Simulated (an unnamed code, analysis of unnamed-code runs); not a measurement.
Computed results, one entry a study.

## SiC (F-43m):Sn_Si (0), core-level shifts

The cell holds 54 atoms: 26 Si, 27 C and 1 Sn. Its edges and angles: a = 9.290 Å, b = 9.290 Å, c = 9.290 Å, α = 60.0°, β = 60.0°, γ = 60.0°. It derives from SiC (space group F-43m). Nearest the centre at fractional (0.333, 0.667, 0.667): Sn35 at 0.01 Å, C30 at 2.08 Å, C36 at 2.09 Å, C18 at 2.09 Å, C34 at 2.10 Å, Si25 at 3.12 Å, Si47 at 3.12 Å, Si29 at 3.12 Å.

```yaml
method: plane-wave PAW DFT, PBE; core-level binding energies by total-energy differences with a full core hole, atom by atom; PAW set soft_1
program: unnamed code
settings: cutoff 420 eV, 1×1×1 k-mesh, smearing width 0.01 eV, host energy dense -443.581 eV/atom, host miss at planned k 0.250153 eV/atom, planned k 1x1x1 Gamma-centred, labelled Si_a: 48, C_b: 39, Sn_c: 34, C_d: 29, Si_e: 24, C_f: 25, Si_g: 42, PAW set soft 1, cell from the host's, relaxed in a run of its own
cost: 1 run, 98 s in all on 4 threads of Arm Neoverse N1, shared host (the runs of this entry)
notes: One k-point samples the zone, so gaps and level spacings can miss the band edges. What this leaves open: sampling at the zone centre alone can move energies of charged and open-shell states by tenths of an eV or more in cells of this size; PBE makes the gap too small and tends to spread out bound carriers; spin–orbit coupling, which can matter with heavy atoms, is left out.
shift_of_c_1s_on_c30_2p1_a_from_the_centre: -0.25 eV
shift_of_si_2p_on_si25_3p1_a_from_the_centre: -0.11 eV
shift_of_c_1s_on_c26_3p6_a_from_the_centre: +0.01 eV
shift_of_si_2p_on_si43_4p4_a_from_the_centre: +0.01 eV
```

The largest shift is -0.25 eV, on C30: a lower binding energy, as for an atom that has gained charge or whose hole is screened by the defect's electrons. Total-energy differences hold the final-state screening. The far atom is only some ångströms off, so it stands for the bulk roughly; holes see their images.

[Logs are printed without paths, hosts, clocks, repeated set-up lines and the standing remarks that a program may print on its own settings, such as how far it seeks lower states.]

[Hosts, paths, dates, database ids (printed as entryN), source tags and the programs' standing remarks are cut or masked in the printed files.]
